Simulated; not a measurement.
**PtSe2/PtSe2 (1T bilayer): band gap by G0W0 on PBE**

How far does one-shot GW move the PBE gap of PtSe2/PtSe2 (1T bilayer)?

Calculated with an electronic-structure code; PBE, then G0W0 on it, plane waves, PAW.

This is a report of a sequence of runs, with most program output left out.

## Step 1: The starting structure

The cell holds 6 atoms: 2 Pt and 4 Se. Its edges and angles: a = 3.750 Å, b = 3.750 Å, c = 43.900 Å, α = 90.0°, β = 90.0°, γ = 120.0°. It derives from Pt1Se2. Regions: layer 1 (PtSe2), 3 atoms (1 Pt and 2 Se); layer 2 (PtSe2), 3 atoms (1 Pt and 2 Se). Vacuum lies along c.

The start is a generated structure, not a measured one. At the settings of the band run the largest force is still 0.10 eV/Å. Spin-orbit coupling is left out unless a step names it. The Coulomb interaction is cut off across the vacuum.

## Step 2: Relaxing the structure

Gaps follow bond lengths, so the structure is brought to rest first.

This step: DFT, PBE-D3(BJ), plane waves, PAW; PAW set soft_1.

input.yaml

```yaml
crystal:
  lattice:
    - [3.75, 0.0, 0.0]
    - [-1.875, 3.2475952642, 0.0]
    - [0.0, 0.0, 43.9]
  atoms:
    - { symbol: Pt, position: [0.0, 0.0, 0.4348519362] }
    - { symbol: Se, position: [0.3333333333, 0.6666666667, 0.4646924829] }
    - { symbol: Se, position: [0.6666666667, 0.3333333333, 0.4050113895] }
    - { symbol: Pt, position: [0.3333333333, 0.6666666667, 0.5651480638] }
    - { symbol: Se, position: [0.6666666667, 0.3333333333, 0.5949886105] }
    - { symbol: Se, position: [0.0, 0.0, 0.5353075171] }
  periodic: [true, true, false]
kpoints:
  mp_grid: { grid: [6, 6, 1] }
hamiltonian:
  xc: pbe
  dispersion: d3bj
  pseudopotentials: { kind: paw, paw: { folder: soft_1 } }
scf:
  occupations: { method: fermi_dirac, width: 0.02 }
relax:
  f_tol: 0.01
  max_steps: 100
  cell: {}
```

Run with:

```
$ dft run input.yaml --threads 3 --pin off --max-ram 92160MiB --backend cuda --events-out ev --progress --plain --runs-dir out --devices 1 --max-vram 13GiB
```

Elapsed: 19 s, on 1 × NVIDIA H100 80GB HBM3 (shared by 6 runs) with 3 threads of AMD EPYC 7R13 (Zen 3), shared host; peak memory 1.1 GiB.

Step by step:

```
step  energy less that of the first step (eV)  largest force component (eV/Å)  volume (Å³)
   1                                   0.0000                          0.0948       534.64
   2                                  -0.0114                          0.1124       519.42
   3                                  -0.0197                          0.1604       518.64
   4                                  -0.0271                          0.0851       521.68
   5                                  -0.0278                          0.0730       524.00
   6                                  -0.0288                          0.0024       523.20
  7*                                  -0.0280                          0.0026       523.20
```

Relaxation steps marked * repeat the geometry before them on a plane-wave basis chosen anew for their cell, so energy and pressure can jump there.

Forces are held to the 12 operations that the run works with; a distortion that breaks them can't arise in this run.

```
cell as run  before  after  change
      a (Å)   3.750  3.710  -1.1 %
      b (Å)   3.750  3.710  -1.1 %
```

The atoms that moved most (Å, along periodic axes as changes of fractional coordinates times the final cell, across vacuum about the mean position):

```
atom     dx     dy      dz  length
 Se2  0.000  0.000   0.090   0.090
 Se6  0.000  0.000  -0.090   0.090
 Pt1  0.000  0.000   0.083   0.083
 Pt4  0.000  0.000  -0.083   0.083
 Se5  0.000  0.000  -0.067   0.067
 Se3  0.000  0.000   0.067   0.067
```

The relaxed structure:

```cif
data_structure
_symmetry_space_group_name_H-M 'P 1'
_symmetry_Int_Tables_number 1
_cell_length_a 3.7097
_cell_length_b 3.7097
_cell_length_c 43.9000
_cell_angle_alpha 90.000
_cell_angle_beta 90.000
_cell_angle_gamma 120.000
_cell_volume 523.20
loop_
_atom_site_label
_atom_site_type_symbol
_atom_site_fract_x
_atom_site_fract_y
_atom_site_fract_z
_atom_site_occupancy
Pt1 Pt 0.00000 0.00000 0.43674 1
Se2 Se 0.33333 0.66667 0.46675 1
Se3 Se 0.66667 0.33333 0.40653 1
Pt4 Pt 0.33333 0.66667 0.56326 1
Se5 Se 0.66667 0.33333 0.59347 1
Se6 Se 0.00000 0.00000 0.53325 1
```

## Step 3: Bands along the symmetry lines

Levels along a band path, at the cheap level, show where the edges lie and whether the meshes to come will hold them.

This step: DFT, PBE, plane waves, PAW; PAW set soft_1.

The cell differs from the one that the last finished run ended in (c 43.900 → 39.600 Å).

input.yaml

```yaml
crystal:
  lattice:
    - [3.7096870707, 0.0, 0.0]
    - [-1.8548435354, 3.2126832433, 0.0]
    - [0.0, 0.0, 39.6]
  atoms:
    - { symbol: Pt, position: [0.0, 0.0, 0.4298689117] }
    - { symbol: Se, position: [0.3333333333, 0.6666666667, 0.4631409329] }
    - { symbol: Se, position: [0.6666666667, 0.3333333333, 0.3963767553] }
    - { symbol: Pt, position: [0.3333333333, 0.6666666667, 0.5701310883] }
    - { symbol: Se, position: [0.6666666667, 0.3333333333, 0.6036232447] }
    - { symbol: Se, position: [0.0, 0.0, 0.5368590671] }
  periodic: [true, true, false]
kpoints:
  mp_grid: { grid: [6, 6, 1] }
  band_path:
    path:
      - [0, 0, 0]
      - [0.5, 0, 0]
      - [0.3333333333333, 0.3333333333333, 0]
      - [0, 0, 0]
    npoints: 10
hamiltonian:
  xc: pbe
  pseudopotentials: { kind: paw, paw: { folder: soft_1 } }
scf:
  occupations: { method: fermi_dirac, width: 0.02 }
  n_extra_bands: 6
output:
  eigenvalues: true
  forces: true
  stress: true
  write_density: true
  write_potential: true
  elf: true
  volumetric_format: npy
```

Elapsed: 6 s, on 1 × NVIDIA H100 80GB HBM3 (shared by 6 runs) with 3 threads; peak memory 1.1 GiB; 10 s of CPU time.

Numbers from this step:

```yaml
filled_bands: 50
gap: 0.6581 eV
valence_top_at: k = (0.067, 0.067, 0.000)
conduction_bottom_at: k = (0.250, 0.000, 0.000)
least_direct_gap: 1.103 eV
cell_height: 39.6 Å
thickness_between_outer_atoms: 8.207 Å
ionisation_potential_top_face: 5.137 eV
electron_affinity_top_face: 4.478 eV
```

The gap is indirect, with the least direct gap 0.44 eV higher.

The electronic bands at the labelled points (eV, zero at the top of the highest nominally filled band):

```
  point  band 47  band 48  band 49  band 50  band 51  band 52  band 53  band 54
      Γ    -0.63    -0.49    -0.49    -0.36     2.34     2.34     2.47     2.47
halfway    -0.99    -0.97    -0.82    -0.59     0.66     1.37     1.86     2.12
      M    -2.45    -2.27    -2.23    -1.77     1.60     1.96     2.15     2.32
halfway    -1.92    -1.63    -1.57    -1.45     1.12     1.32     1.77     1.90
      K    -1.58    -1.48    -1.48    -1.48     0.86     1.22     1.22     1.59
halfway    -1.41    -1.10    -0.71    -0.49     0.97     1.14     1.37     1.79
      Γ    -0.63    -0.49    -0.49    -0.36     2.34     2.34     2.47     2.47
```

ELF in the ca plane at fractional y = 0.000, with atoms of Pt and Se within 0.2 Å of it. It is the smooth field of the valence electrons, not physical close to the nuclei.

Ten even steps from '0' (0.00) to '9' (0.88), each cell a mean:
```
00000000000000000001235666532101799425741000
00000000000000000011233565332100499878731111
00000000000000001234443333344420157777432344
00000000000000012466665323466651013443333467
00000000000000024677765212567763000122333578
00000000000000013577765322567762001223333477
00000000000000001355654323456531035665322356
00000000000000000122333454333210378888632222
00000000000000000001234566432101699657741000
00000000000000000001246666642002898314641000
```
Columns run along c (16.0 Å, from fractional 0.21 to 0.62 of the cell), rows up along a (3.7 Å). Atoms in or near the plane, at fractional coordinates: Pt at (0.43, 0.00), Se at (0.54, 0.00).

Valence density in the ca plane at fractional y = 0.000, with atoms of Pt and Se within 0.2 Å of it. It is the smooth field of the valence electrons, not physical close to the nuclei.

Ten steps, logarithmic in the rise over the least value, from '0' (0 e/Å³) to '9' (41 e/Å³), each cell a mean:
```
00000000000000000000014666410000013785210000
00000000000000000000012454210000012332110000
00000000000000000000011222110000001111111000
00000000000000000000111111111000000001111111
00000000000000000001111000111100000000111111
00000000000000000000111000111000000001111111
00000000000000000000011111111000000111111111
00000000000000000000011333210000001222110000
00000000000000000000013565310000012563110000
00000000000000000000014676420000014996210000
```
Columns run along c (16.0 Å, from fractional 0.21 to 0.62 of the cell), rows up along a (3.7 Å). Atoms in or near the plane, at fractional coordinates: Pt at (0.43, 0.00), Se at (0.54, 0.00).

## Step 4: G0W0 on the 6×6×1 mesh

G0W0 replaces the xc potential by the self-energy, built once from these orbitals. Only a window of levels is corrected, while the sums run over the empty bands that the input names. This step takes PAW set soft_1 files.

This step: G0W0 on PBE, plane waves, PAW; PAW set soft_1.

input.yaml, the sections that differ from step 3:

```yaml
kpoints:
  mp_grid: { grid: [6, 6, 1] }
scf:
  occupations: { method: fixed }
  convergence: { dr2_threshold: 1.0e-10 }
gw:
  n_empty_bands: 766
  ecut_chi: 80.0
  qp_bands: [v2, c2]
  qp_kpoints: band_edges
  screening: { model: contour_deformation }
# crystal, hamiltonian: as in step 3
# output: removed
```

Wall time 53 s (1 × NVIDIA H100 80GB HBM3 (shared by 6 runs) with 3 threads); peak memory 2.8 GiB; 81 s of CPU time.

Numbers from this step:

```yaml
bands_summed: 816
plane_waves_in_the_screening_matrix: 795
q_points_in_the_mesh: 36
g0w0_gap_on_the_mesh: 1.517 eV
k_of_the_valence_top: 0, 0.1667, 0
k_of_the_conduction_bottom: 0.3333, 0.3333, 0
starting_gap_on_the_mesh: 0.9522 eV
z_at_the_valence_top: 0.7174
z_at_the_conduction_bottom: 0.7210
least_direct_g0w0_gap_on_the_computed_points: 1.719 eV
```

The gap on the mesh goes from 0.95 eV to 1.52 eV, a correction of +0.56 eV. Between the two edge states, bare exchange in place of the xc potential would open the gap by 4.79 eV, and correlation takes back 4.22 eV. The start differs from the 0.66 eV found before because this mesh misses an edge.

Limits: finite bands, cutoff and mesh; coarse mesh for a sheet; no spin polarisation; d states lean on the start; no spin-orbit coupling. v1 is the top filled band, c1 the lowest empty one. The levels before and after the correction (eV, zero at the valence-band top of each column):

```
           conduction bottom  valence top
Kohn-Sham               0.95         0.00
     G0W0               1.52         0.00
```

```
                           level  occupation  energy (eV)
Kohn-Sham         (0 0.167 0) v2           2       -0.449
Kohn-Sham         (0 0.167 0) v1           2        0.000
Kohn-Sham         (0 0.167 0) c1           0        1.139
Kohn-Sham         (0 0.167 0) c2           0        1.436
Kohn-Sham  (0.333 0.333 0) v2-v1           2       -1.383
Kohn-Sham     (0.333 0.333 0) c1           0        0.952
Kohn-Sham     (0.333 0.333 0) c2           0        1.314
     G0W0         (0 0.167 0) v2           2       -0.494
     G0W0         (0 0.167 0) v1           2        0.000
     G0W0         (0 0.167 0) c1           0        1.719
     G0W0         (0 0.167 0) c2           0        2.032
     G0W0  (0.333 0.333 0) v2-v1           2       -1.426
     G0W0     (0.333 0.333 0) c1           0        1.517
     G0W0     (0.333 0.333 0) c2           0        1.940
```

The parts of the quasiparticle energy at the two band edges (eV; QP = start + Σx + Σc − Vxc):

```
 run               edge  start      Σx     Σc     Vxc     Z     QP
G0W0        valence top  -5.23  -19.18   1.39  -17.56  0.72  -5.46
G0W0  conduction bottom  -4.28  -15.35  -2.83  -18.52  0.72  -3.94
```

## Step 5: What spin-orbit coupling does to the gap

Spin-orbit coupling can split or shift the edges; a non-collinear run measures by how much.

This step: DFT, PBE with spin-orbit coupling, plane waves, PAW; PAW set soft_1.

input.yaml: that of step 4 with these lines changed.

```diff
@@ -15,13 +15,23 @@
   mp_grid: { grid: [6, 6, 1] }
+  band_path:
+    path:
+      - [0.0, 0.0, 0.0]
+      - [0.5, 0.0, 0.0]
+      - [0.3333333333, 0.3333333333, 0.0]
+      - [0.0666666667, 0.0666666667, 0.0]
+      - [0.25, 0.0, 0.0]
+      - [0.2, 0.0, 0.0]
+    npoints: 1
 hamiltonian:
   xc: pbe
-  pseudopotentials: { kind: paw, paw: { folder: soft_1 } }
+  pseudopotentials: { kind: paw_fr, paw: { folder: soft_1 } }
 scf:
-  occupations: { method: fixed }
-  convergence: { dr2_threshold: 1.0e-10 }
-gw:
-  n_empty_bands: 766
-  ecut_chi: 80.0
-  qp_bands: [v2, c2]
-  qp_kpoints: band_edges
-  screening: { model: contour_deformation }
+  occupations: { method: fermi_dirac, width: 0.02 }
+  n_extra_bands: 12
+magnetization:
+  noncollinear: true
+  spin_orbit: true
+output:
+  eigenvalues: true
+  forces: true
+  stress: true
```

The job ended after 9.6 s (1 × NVIDIA H100 80GB HBM3 (shared by 6 runs) with 3 threads; peak memory 1.3 GiB).

Numbers from this step:

- gap: 0.6406 eV
- valence top at: k = (0.067, 0.067, 0.000)
- conduction bottom at: k = (0.250, 0.000, 0.000)
- least direct gap: 1.034 eV
- cell height: 39.6 Å
- thickness between outer atoms: 8.207 Å
- ionisation potential (top face): 5.090 eV
- electron affinity (top face): 4.450 eV

The gap stands −0.02 eV against PBE.

With spin-orbit coupling the PBE gap goes from 0.658 eV to 0.641 eV, a change of −0.018 eV, read at the same corners and edge points and on the mesh. Added to the G0W0 gap, 1.517 eV, it gives 1.499 eV.

## Step 6: What came out

```yaml
pbe_gap: 0.66 eV, indirect
g0w0_gap_on_the_mesh: 1.52 eV, from k = (0.000, 0.167, 0.000) to k = (0.333, 0.333, 0.000)
with_the_spin_orbit_change: 1.50 eV
gw_settings: 6×6×1 mesh, 766 empty bands, screening to 80 eV, PAW set soft_1 files
known_limits: not at the basis limit; coarse mesh for a sheet; no spin polarisation; d states lean on the start
```

**Reading.** The starting gap on the GW mesh lies 0.29 eV above that of the first step, which used other files or more points, so the gap over the zone is lower by roughly that much. G0W0 changes the gap by +0.56 eV, from 0.95 eV to 1.52 eV on the mesh: the valence edge shifts by −0.23 eV and the conduction edge by +0.34 eV on the run's own scale; in a sheet such absolute shifts are far from their band limit. Z is 0.72 and 0.72 at the edges, as usual for well-defined quasiparticles. The GW step took 53 s, about 8.9 times the 6 s of the PBE step. The run is at finite bands, cutoff and mesh; with a second rung (362 bands and 44 eV gave 1.44 eV, 816 bands and 80 eV 1.52 eV), a line in one over the bands estimates the limit at 1.58 eV on this mesh. The mesh in the plane is coarse for a sheet; gap and any exciton binding can still move on denser ones. The runs have no spin polarisation. For a closed low-spin shell that is the natural state; where a d or f shell is open it is a constraint, and the gap is then not the crystal's own. With d states at the gap, one-shot GW leans hard on its start.

[Paths, hosts, dates, memory and timing lines, banners, echoed tables and standing remarks are left out of the program output.]

[Logs are printed without paths, hosts, clocks, repeated set-up lines and the standing remarks that a program may print on its own settings, such as how far it seeks lower states.]

[Runs of the session that timed out or met a known fault of the program may be left out.]

[Cells called generated may have been cut or substituted from an entry of the Crystallography Open Database or the Materials Project.]

[Hosts, paths, dates, database ids (printed as entryN), source tags and the programs' standing remarks are cut or masked in the printed files.]
